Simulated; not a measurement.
# Pulling apart: C2, between Pt (111) faces with pyramids, part 5 of 6

Aim: conductance and force as the electrodes are drawn apart.

DFT PBE, plane waves, PAW; relaxation of a junction, electrodes held but for their tips (the session's first sound run).

So far, conductance of the junction (G₀): step 3 (transmission, displacement 0 Å) 0.762; step 5 (displacement 0.3 Å) 0.856; step 7 (displacement 0.6 Å) 0.984; step 9 (displacement 0.9 Å) 1.16.

## Step 10: Relaxation of the scattering region, displacement 1.3 Å

This step: DFT PBE, plane waves, PAW; relaxation of a junction, electrodes held but for their tips.

The electrodes are moved to a displacement of 1.3 Å, starting from the last relaxed geometry, with the added length put in thirds behind each tip atom and into one gap between the tips; the free atoms then relax.

The cell differs from the one that the last finished run ended in (c 26.486 → 26.886 Å).

input.yaml

```yaml
crystal:
  lattice:
    - [8.4216417639, 0.0, 0.0]
    - [4.210820882, 7.2933557091, 0.0]
    - [0.0, 0.0, 26.8858338385]
  atoms:
    - { symbol: Pt, position: [0.722222222, 0.722222222, 0.0] }
    - { symbol: Pt, position: [0.722222222, 0.055555556, 0.0] }
    - { symbol: Pt, position: [0.722222222, 0.388888889, 0.0] }
    - { symbol: Pt, position: [0.055555556, 0.722222222, 0.0] }
    - { symbol: Pt, position: [0.055555556, 0.055555556, 0.0] }
    - { symbol: Pt, position: [0.055555556, 0.388888889, 0.0] }
    - { symbol: Pt, position: [0.388888889, 0.722222222, 0.0] }
    - { symbol: Pt, position: [0.388888889, 0.055555556, 0.0] }
    - { symbol: Pt, position: [0.388888889, 0.388888889, 0.0] }
    - { symbol: Pt, position: [0.833333333, 0.833333333, 0.085252352] }
    - { symbol: Pt, position: [0.833333333, 0.166666667, 0.085252352] }
    - { symbol: Pt, position: [0.833333333, 0.5, 0.085252352] }
    - { symbol: Pt, position: [0.166666667, 0.833333333, 0.085252352] }
    - { symbol: Pt, position: [0.166666667, 0.166666667, 0.085252352] }
    - { symbol: Pt, position: [0.166666667, 0.5, 0.085252352] }
    - { symbol: Pt, position: [0.5, 0.833333333, 0.085252352] }
    - { symbol: Pt, position: [0.5, 0.166666667, 0.085252352] }
    - { symbol: Pt, position: [0.5, 0.5, 0.085252352] }
    - { symbol: Pt, position: [0.944444444, 0.944444444, 0.170504704] }
    - { symbol: Pt, position: [0.944444444, 0.277777778, 0.170504704] }
    - { symbol: Pt, position: [0.944444444, 0.611111111, 0.170504704] }
    - { symbol: Pt, position: [0.277777778, 0.944444444, 0.170504704] }
    - { symbol: Pt, position: [0.277777778, 0.277777778, 0.170504704] }
    - { symbol: Pt, position: [0.277777778, 0.611111111, 0.170504704] }
    - { symbol: Pt, position: [0.611111111, 0.944444444, 0.170504704] }
    - { symbol: Pt, position: [0.611111111, 0.277777778, 0.170504704] }
    - { symbol: Pt, position: [0.611111111, 0.611111111, 0.170504704] }
    - { symbol: Pt, position: [0.395150011, 0.395150011, 0.253615692] }
    - { symbol: Pt, position: [0.709699978, 0.395150011, 0.253615692] }
    - { symbol: Pt, position: [0.395150011, 0.709699978, 0.253615692] }
    - { symbol: Pt, position: [0.5, 0.5, 0.35776575] }
    - { symbol: C, position: [0.5, 0.5, 0.430123465] }
    - { symbol: C, position: [0.5, 0.5, 0.484624183] }
    - { symbol: Pt, position: [0.5, 0.5, 0.556981898] }
    - { symbol: Pt, position: [0.604849989, 0.604849989, 0.661131956] }
    - { symbol: Pt, position: [0.290300022, 0.604849989, 0.661131956] }
    - { symbol: Pt, position: [0.604849989, 0.290300022, 0.661131956] }
    - { symbol: Pt, position: [0.388888889, 0.388888889, 0.744242943] }
    - { symbol: Pt, position: [0.388888889, 0.722222222, 0.744242943] }
    - { symbol: Pt, position: [0.388888889, 0.055555556, 0.744242943] }
    - { symbol: Pt, position: [0.722222222, 0.388888889, 0.744242943] }
    - { symbol: Pt, position: [0.722222222, 0.722222222, 0.744242943] }
    - { symbol: Pt, position: [0.722222222, 0.055555556, 0.744242943] }
    - { symbol: Pt, position: [0.055555556, 0.388888889, 0.744242943] }
    - { symbol: Pt, position: [0.055555556, 0.722222222, 0.744242943] }
    - { symbol: Pt, position: [0.055555556, 0.055555556, 0.744242943] }
    - { symbol: Pt, position: [0.5, 0.5, 0.829495296] }
    - { symbol: Pt, position: [0.5, 0.833333333, 0.829495296] }
    - { symbol: Pt, position: [0.5, 0.166666667, 0.829495296] }
    - { symbol: Pt, position: [0.833333333, 0.5, 0.829495296] }
    - { symbol: Pt, position: [0.833333333, 0.833333333, 0.829495296] }
    - { symbol: Pt, position: [0.833333333, 0.166666667, 0.829495296] }
    - { symbol: Pt, position: [0.166666667, 0.5, 0.829495296] }
    - { symbol: Pt, position: [0.166666667, 0.833333333, 0.829495296] }
    - { symbol: Pt, position: [0.166666667, 0.166666667, 0.829495296] }
    - { symbol: Pt, position: [0.611111111, 0.611111111, 0.914747648] }
    - { symbol: Pt, position: [0.611111111, 0.944444444, 0.914747648] }
    - { symbol: Pt, position: [0.611111111, 0.277777778, 0.914747648] }
    - { symbol: Pt, position: [0.944444444, 0.611111111, 0.914747648] }
    - { symbol: Pt, position: [0.944444444, 0.944444444, 0.914747648] }
    - { symbol: Pt, position: [0.944444444, 0.277777778, 0.914747648] }
    - { symbol: Pt, position: [0.277777778, 0.611111111, 0.914747648] }
    - { symbol: Pt, position: [0.277777778, 0.944444444, 0.914747648] }
    - { symbol: Pt, position: [0.277777778, 0.277777778, 0.914747648] }
kpoints:
  mp_grid: { grid: [2, 2, 1] }
scf:
  occupations: { method: fermi_dirac, width: 0.1 }
hamiltonian:
  xc: pbe
relax:
  constraints:
    - { sites: [0, 1, 2, 3, 4, 5, 6, 7, 8, 9, 10, 11, 12, 13, 14, 15, 16, 17, 18, 19, 20, 21, 22, 23, 24, 25, 26, 37, 38, 39, 40, 41, 42, 43, 44, 45, 46, 47, 48, 49, 50, 51, 52, 53, 54, 55, 56, 57, 58, 59, 60, 61, 62, 63] }
  f_tol: 0.05
  max_steps: 45
```

Started as:

```sh
$ dft run input.yaml --threads 8 --pin off --max-ram 49152MiB --backend cuda --events-out ev --progress --plain --runs-dir out
```

Numbers of over 12 decimals in the logs are rounded to 6 here.

What it wrote:

```text
[...]
GPU FFT provider: cuFFT
GPU libraries: cuBLAS 13.8.2, cuFFT 12.4.0, cuSOLVER 12.3.4
Crystal: 64 atoms, lattice volume = 1651.382 Å³
Basis set: ecut = 420 eV, 32183 PW (Γ), exchange–correlation on 120×120×360 points (8 copies of the dense FFT grid, shifted against one another)
Bands: 675, of which v1, the nominal top of the filled ones, is band 562 counted from 1 (561 counted from 0)
Symmetry: 12 space group operations
[...]
- { symbol: Pt, position: [0.388889, 0.055556, -1.406249784587782e-10] }
[...]
- { symbol: C, position: [0.500000, 0.5, 0.432594] }
    - { symbol: C, position: [0.500000, 0.5, 0.482153] }
[...]
- { symbol: Pt, position: [0.944444, 0.277778, 0.914748] }
    - { symbol: Pt, position: [0.277778, 0.611111111, 0.914748] }
    - { symbol: Pt, position: [0.277778, 0.944444, 0.914748] }
    - { symbol: Pt, position: [0.277778, 0.277778, 0.914748] }
[key lines of the parts left out:]
SCF converged after 6 iterations
Free energy (F): -776908.793047 eV
Fermi energy:    10.737239 eV
```

It took 6 s on 1 × NVIDIA H100 80GB HBM3 with 8 threads of AMD EPYC 7R13 (Zen 3), shared host; peak memory 1.4 GiB.

The largest force component on a free atom ends at 0.046 eV/Å, under the limit of 0.05. The apex atoms end 5.09 Å apart, and their nearest bridge atoms lie at 1.88 Å (Pt–C) and 1.88 Å (Pt–C).

## Step 11: Transmission, displacement 1.3 Å

This step: DFT PBE, plane waves, PAW; transmission of a junction between electrodes.

The transmission is computed for this geometry in the same way.

input.yaml

```yaml
crystal:
  lattice:
    - [8.4216417639, 0.0, 0.0]
    - [4.210820882, 7.2933557091, 0.0]
    - [0.0, 0.0, 26.8858338385]
  atoms:
    - { symbol: Pt, position: [0.722222222, 0.722222222, -1.0e-10] }
    - { symbol: Pt, position: [0.722222222, 0.055555556, -1.0e-10] }
    - { symbol: Pt, position: [0.722222222, 0.388888889, -1.0e-10] }
    - { symbol: Pt, position: [0.055555556, 0.722222222, -1.0e-10] }
    - { symbol: Pt, position: [0.0555555557, 0.0555555557, -1.0e-10] }
    - { symbol: Pt, position: [0.0555555557, 0.3888888887, -1.0e-10] }
    - { symbol: Pt, position: [0.388888889, 0.722222222, -1.0e-10] }
    - { symbol: Pt, position: [0.3888888887, 0.0555555557, -1.0e-10] }
    - { symbol: Pt, position: [0.388888889, 0.388888889, -1.0e-10] }
    - { symbol: Pt, position: [0.8333333333, 0.8333333333, 0.0852523519] }
    - { symbol: Pt, position: [0.833333333, 0.166666667, 0.0852523519] }
    - { symbol: Pt, position: [0.833333333, 0.5, 0.0852523519] }
    - { symbol: Pt, position: [0.166666667, 0.833333333, 0.0852523519] }
    - { symbol: Pt, position: [0.1666666667, 0.1666666667, 0.0852523519] }
    - { symbol: Pt, position: [0.166666667, 0.5, 0.0852523519] }
    - { symbol: Pt, position: [0.5, 0.833333333, 0.0852523519] }
    - { symbol: Pt, position: [0.5, 0.166666667, 0.0852523519] }
    - { symbol: Pt, position: [0.5, 0.5, 0.0852523519] }
    - { symbol: Pt, position: [0.9444444443, 0.9444444443, 0.1705047044] }
    - { symbol: Pt, position: [0.944444444, 0.277777778, 0.1705047044] }
    - { symbol: Pt, position: [0.9444444443, 0.6111111113, 0.1705047044] }
    - { symbol: Pt, position: [0.277777778, 0.944444444, 0.1705047044] }
    - { symbol: Pt, position: [0.277777778, 0.277777778, 0.1705047044] }
    - { symbol: Pt, position: [0.277777778, 0.611111111, 0.1705047044] }
    - { symbol: Pt, position: [0.6111111113, 0.9444444443, 0.1705047044] }
    - { symbol: Pt, position: [0.611111111, 0.277777778, 0.1705047044] }
    - { symbol: Pt, position: [0.611111111, 0.611111111, 0.1705047044] }
    - { symbol: Pt, position: [0.3946268094, 0.3946268094, 0.2522753686] }
    - { symbol: Pt, position: [0.7107463811, 0.3946268094, 0.2522753686] }
    - { symbol: Pt, position: [0.3946268094, 0.7107463811, 0.2522753686] }
    - { symbol: Pt, position: [0.5, 0.5, 0.3626361051] }
    - { symbol: C, position: [0.5, 0.5, 0.4325942189] }
    - { symbol: C, position: [0.5, 0.5, 0.4821534288] }
    - { symbol: Pt, position: [0.5, 0.5, 0.5521115426] }
    - { symbol: Pt, position: [0.6053731906, 0.6053731906, 0.6624722791] }
    - { symbol: Pt, position: [0.2892536189, 0.6053731906, 0.6624722791] }
    - { symbol: Pt, position: [0.6053731906, 0.2892536189, 0.6624722791] }
    - { symbol: Pt, position: [0.388888889, 0.388888889, 0.7442429434] }
    - { symbol: Pt, position: [0.388888889, 0.722222222, 0.7442429434] }
    - { symbol: Pt, position: [0.3888888887, 0.0555555557, 0.7442429434] }
    - { symbol: Pt, position: [0.722222222, 0.388888889, 0.7442429434] }
    - { symbol: Pt, position: [0.722222222, 0.722222222, 0.7442429434] }
    - { symbol: Pt, position: [0.722222222, 0.055555556, 0.7442429434] }
    - { symbol: Pt, position: [0.0555555557, 0.3888888887, 0.7442429434] }
    - { symbol: Pt, position: [0.055555556, 0.722222222, 0.7442429434] }
    - { symbol: Pt, position: [0.0555555557, 0.0555555557, 0.7442429434] }
    - { symbol: Pt, position: [0.5, 0.5, 0.8294952959] }
    - { symbol: Pt, position: [0.5, 0.833333333, 0.8294952959] }
    - { symbol: Pt, position: [0.5, 0.166666667, 0.8294952959] }
    - { symbol: Pt, position: [0.833333333, 0.5, 0.8294952959] }
    - { symbol: Pt, position: [0.8333333333, 0.8333333333, 0.8294952959] }
    - { symbol: Pt, position: [0.833333333, 0.166666667, 0.8294952959] }
    - { symbol: Pt, position: [0.166666667, 0.5, 0.8294952959] }
    - { symbol: Pt, position: [0.166666667, 0.833333333, 0.8294952959] }
    - { symbol: Pt, position: [0.1666666667, 0.1666666667, 0.8294952959] }
    - { symbol: Pt, position: [0.611111111, 0.611111111, 0.9147476479] }
    - { symbol: Pt, position: [0.6111111113, 0.9444444443, 0.9147476479] }
    - { symbol: Pt, position: [0.611111111, 0.277777778, 0.9147476479] }
    - { symbol: Pt, position: [0.9444444443, 0.6111111113, 0.9147476479] }
    - { symbol: Pt, position: [0.9444444443, 0.9444444443, 0.9147476479] }
    - { symbol: Pt, position: [0.944444444, 0.277777778, 0.9147476479] }
    - { symbol: Pt, position: [0.277777778, 0.611111111, 0.9147476479] }
    - { symbol: Pt, position: [0.277777778, 0.944444444, 0.9147476479] }
    - { symbol: Pt, position: [0.277777778, 0.277777778, 0.9147476479] }
kpoints:
  mp_grid: { grid: [4, 4, 1] }
scf:
  occupations: { method: fermi_dirac, width: 0.1 }
hamiltonian:
  xc: pbe
output:
  transmission:
    leads: [[55, 0]]
    e_range: [-0.42, 0.42]
    de: 0.035
    kmesh: [4, 4]
  write_potential: true
  write_density: true
  volumetric_format: npy
```

What it wrote:

```text
[...]
GPU FFT provider: cuFFT
GPU libraries: cuBLAS 13.8.2, cuFFT 12.4.0, cuSOLVER 12.3.4
Crystal: 64 atoms, lattice volume = 1651.382 Å³
Basis set: ecut = 420 eV, 32183 PW (Γ)
Bands: 675, of which v1, the nominal top of the filled ones, is band 562 counted from 1 (561 counted from 0)
Symmetry: 12 space group operations
[...]
k-points: 4 of 16
[...]
--- Transmission ---
  basis      : 547 plane waves across, 46 finite elements along
  points     : 4, standing for a mesh of 4 x 4
  on the GPU : 4 of these points
[...]
filled         : 28.3 meV over the level at which it is neutral
    channels       : 1.493750e1 a spin
[...]
junction   : crystal 0 to crystal 0, -0.45 to 24.15 Å
    transmission   : 1.275738e0 a spin
[...]
resistance     : 5.5460e-3 Ω µm² beyond half of each lead's own
[key lines of the parts left out:]
SCF converged after 13 iterations
Free energy (F): -776906.536487 eV
Fermi energy:    10.748605 eV
```

Run time: 3.4 min. Hardware: 1 × NVIDIA H100 80GB HBM3 with 8 threads; peak memory 4.3 GiB.

Table of transmission, one spin by energy, zero at the Fermi level:

energy (eV), transmission, one spin and a bar from the least value:
```
   -0.420       2.14 ##############################
   -0.385       1.95 ###########################
   -0.350       1.70 #######################
   -0.315       1.21 ###############
   -0.280       0.97 ############
   -0.245       1.01 ############
   -0.210       1.09 ##############
   -0.175       1.15 ##############
   -0.140       1.01 ############
   -0.105       0.86 ##########
   -0.070       1.16 ###############
   -0.035       1.05 #############
    0.000       1.28 ################
    0.035       1.62 ######################
    0.070       1.96 ###########################
    0.105       1.90 ##########################
    0.140       1.27 ################
    0.175       0.76 ########
    0.210       0.60 ######
    0.245       0.44 ###
    0.280       0.35 ##
    0.315       0.30 #
    0.350       0.26 #
    0.385       0.24 
    0.420       0.22
```

The conductance is 1.30 G₀. The conductance is 1.1 times that of the last run that gave one. The lead's Hamiltonian steps by 59.3 meV, which the program calls too much for a lead. The largest term of the program's error estimate is over 1000 %, from the steps of its leads' Hamiltonians or their offsets.

## Step 12: Relaxing the junction, displacement 1.8 Å

This step: DFT PBE, plane waves, PAW; relaxation of a junction, electrodes held but for their tips.

The electrodes are moved to a displacement of 1.8 Å, starting from the last relaxed geometry, with the added length put in thirds behind each tip atom and into one gap between the tips; the free atoms then relax.

The cell differs from the one that the last finished run ended in (c 26.886 → 27.386 Å).

input.yaml

```yaml
crystal:
  lattice:
    - [8.4216417639, 0.0, 0.0]
    - [4.210820882, 7.2933557091, 0.0]
    - [0.0, 0.0, 27.3858338385]
  atoms:
    - { symbol: Pt, position: [0.722222222, 0.722222222, 0.0] }
    - { symbol: Pt, position: [0.722222222, 0.055555556, 0.0] }
    - { symbol: Pt, position: [0.722222222, 0.388888889, 0.0] }
    - { symbol: Pt, position: [0.055555556, 0.722222222, 0.0] }
    - { symbol: Pt, position: [0.055555556, 0.055555556, 0.0] }
    - { symbol: Pt, position: [0.055555556, 0.388888889, 0.0] }
    - { symbol: Pt, position: [0.388888889, 0.722222222, 0.0] }
    - { symbol: Pt, position: [0.388888889, 0.055555556, 0.0] }
    - { symbol: Pt, position: [0.388888889, 0.388888889, 0.0] }
    - { symbol: Pt, position: [0.833333333, 0.833333333, 0.083695847] }
    - { symbol: Pt, position: [0.833333333, 0.166666667, 0.083695847] }
    - { symbol: Pt, position: [0.833333333, 0.5, 0.083695847] }
    - { symbol: Pt, position: [0.166666667, 0.833333333, 0.083695847] }
    - { symbol: Pt, position: [0.166666667, 0.166666667, 0.083695847] }
    - { symbol: Pt, position: [0.166666667, 0.5, 0.083695847] }
    - { symbol: Pt, position: [0.5, 0.833333333, 0.083695847] }
    - { symbol: Pt, position: [0.5, 0.166666667, 0.083695847] }
    - { symbol: Pt, position: [0.5, 0.5, 0.083695847] }
    - { symbol: Pt, position: [0.944444444, 0.944444444, 0.167391695] }
    - { symbol: Pt, position: [0.944444444, 0.277777778, 0.167391695] }
    - { symbol: Pt, position: [0.944444444, 0.611111111, 0.167391695] }
    - { symbol: Pt, position: [0.277777778, 0.944444444, 0.167391695] }
    - { symbol: Pt, position: [0.277777778, 0.277777778, 0.167391695] }
    - { symbol: Pt, position: [0.277777778, 0.611111111, 0.167391695] }
    - { symbol: Pt, position: [0.611111111, 0.944444444, 0.167391695] }
    - { symbol: Pt, position: [0.611111111, 0.277777778, 0.167391695] }
    - { symbol: Pt, position: [0.611111111, 0.611111111, 0.167391695] }
    - { symbol: Pt, position: [0.394626809, 0.394626809, 0.247669422] }
    - { symbol: Pt, position: [0.710746381, 0.394626809, 0.247669422] }
    - { symbol: Pt, position: [0.394626809, 0.710746381, 0.247669422] }
    - { symbol: Pt, position: [0.5, 0.5, 0.362101106] }
    - { symbol: C, position: [0.5, 0.5, 0.430781952] }
    - { symbol: C, position: [0.5, 0.5, 0.4855222] }
    - { symbol: Pt, position: [0.5, 0.5, 0.554203046] }
    - { symbol: Pt, position: [0.605373191, 0.605373191, 0.66863473] }
    - { symbol: Pt, position: [0.289253619, 0.605373191, 0.66863473] }
    - { symbol: Pt, position: [0.605373191, 0.289253619, 0.66863473] }
    - { symbol: Pt, position: [0.388888889, 0.388888889, 0.748912457] }
    - { symbol: Pt, position: [0.388888889, 0.722222222, 0.748912457] }
    - { symbol: Pt, position: [0.388888889, 0.055555556, 0.748912457] }
    - { symbol: Pt, position: [0.722222222, 0.388888889, 0.748912457] }
    - { symbol: Pt, position: [0.722222222, 0.722222222, 0.748912457] }
    - { symbol: Pt, position: [0.722222222, 0.055555556, 0.748912457] }
    - { symbol: Pt, position: [0.055555556, 0.388888889, 0.748912457] }
    - { symbol: Pt, position: [0.055555556, 0.722222222, 0.748912457] }
    - { symbol: Pt, position: [0.055555556, 0.055555556, 0.748912457] }
    - { symbol: Pt, position: [0.5, 0.5, 0.832608305] }
    - { symbol: Pt, position: [0.5, 0.833333333, 0.832608305] }
    - { symbol: Pt, position: [0.5, 0.166666667, 0.832608305] }
    - { symbol: Pt, position: [0.833333333, 0.5, 0.832608305] }
    - { symbol: Pt, position: [0.833333333, 0.833333333, 0.832608305] }
    - { symbol: Pt, position: [0.833333333, 0.166666667, 0.832608305] }
    - { symbol: Pt, position: [0.166666667, 0.5, 0.832608305] }
    - { symbol: Pt, position: [0.166666667, 0.833333333, 0.832608305] }
    - { symbol: Pt, position: [0.166666667, 0.166666667, 0.832608305] }
    - { symbol: Pt, position: [0.611111111, 0.611111111, 0.916304152] }
    - { symbol: Pt, position: [0.611111111, 0.944444444, 0.916304152] }
    - { symbol: Pt, position: [0.611111111, 0.277777778, 0.916304152] }
    - { symbol: Pt, position: [0.944444444, 0.611111111, 0.916304152] }
    - { symbol: Pt, position: [0.944444444, 0.944444444, 0.916304152] }
    - { symbol: Pt, position: [0.944444444, 0.277777778, 0.916304152] }
    - { symbol: Pt, position: [0.277777778, 0.611111111, 0.916304152] }
    - { symbol: Pt, position: [0.277777778, 0.944444444, 0.916304152] }
    - { symbol: Pt, position: [0.277777778, 0.277777778, 0.916304152] }
kpoints:
  mp_grid: { grid: [2, 2, 1] }
scf:
  occupations: { method: fermi_dirac, width: 0.1 }
hamiltonian:
  xc: pbe
relax:
  constraints:
    - { sites: [0, 1, 2, 3, 4, 5, 6, 7, 8, 9, 10, 11, 12, 13, 14, 15, 16, 17, 18, 19, 20, 21, 22, 23, 24, 25, 26, 37, 38, 39, 40, 41, 42, 43, 44, 45, 46, 47, 48, 49, 50, 51, 52, 53, 54, 55, 56, 57, 58, 59, 60, 61, 62, 63] }
  f_tol: 0.05
  max_steps: 45
```

What it wrote:

```text
[...]
GPU FFT provider: cuFFT
GPU libraries: cuBLAS 13.8.2, cuFFT 12.4.0, cuSOLVER 12.3.4
Crystal: 64 atoms, lattice volume = 1682.093 Å³
Basis set: ecut = 420 eV, 32761 PW (Γ), exchange–correlation on 120×120×384 points (8 copies of the dense FFT grid, shifted against one another)
Bands: 675, of which v1, the nominal top of the filled ones, is band 562 counted from 1 (561 counted from 0)
Symmetry: 12 space group operations
[...]
- { symbol: Pt, position: [0.388888889, 0.722222, 0.0] }
    - { symbol: Pt, position: [0.388889, 0.055556, 0.0] }
[...]
- { symbol: C, position: [0.500000, 0.500000, 0.433987] }
    - { symbol: C, position: [0.500000, 0.500000, 0.482317] }
[...]
- { symbol: Pt, position: [0.944444444, 0.277777778, 0.916304] }
    - { symbol: Pt, position: [0.277777778, 0.611111, 0.916304] }
    - { symbol: Pt, position: [0.277777778, 0.944444, 0.916304] }
    - { symbol: Pt, position: [0.277778, 0.277778, 0.916304] }
[key lines of the parts left out:]
SCF converged after 11 iterations
Free energy (F): -776907.828608 eV
Fermi energy:    10.459258 eV
```

Run time: 7.1 s. Hardware: 1 × NVIDIA H100 80GB HBM3 with 8 threads; peak memory 1.4 GiB.

The largest force component on a free atom ends at 0.010 eV/Å, under the limit of 0.05. The apex atoms end 4.98 Å apart, and their nearest bridge atoms lie at 1.83 Å (Pt–C) and 1.83 Å (Pt–C).

## Step 13: Comparing the runs

Times are for 1 × NVIDIA H100 80GB HBM3 with 8 threads of AMD EPYC 7R13 (Zen 3), shared host. The runs compared:

| no. | displacement (Å) | energy at zero smearing less the lowest (eV) | time | memory (GiB) |
| --- | --- | --- | --- | --- |
| 1 | 0 | 0 | 8.2 s | 1.4 |
| 2 | 0.3 | 0.7314 | 6.6 s | 1.4 |
| 3 | 0.6 | 1.590 | 6.9 s | 1.4 |
| 4 | 0.9 | 2.493 | 6.1 s | 1.4 |
| 5 | 1.3 | 3.565 | 6 s | 1.4 |
| 6 | 1.8 | 4.545 | 7.1 s | 1.4 |

(Part 5 of 6 ends here.)

[Logs are printed without paths, hosts, clocks, repeated set-up lines and the standing remarks that a program may print on its own settings, such as how far it seeks lower states.]

[Hosts, paths, dates, database ids (printed as entryN), source tags and the programs' standing remarks are cut or masked in the printed files.]
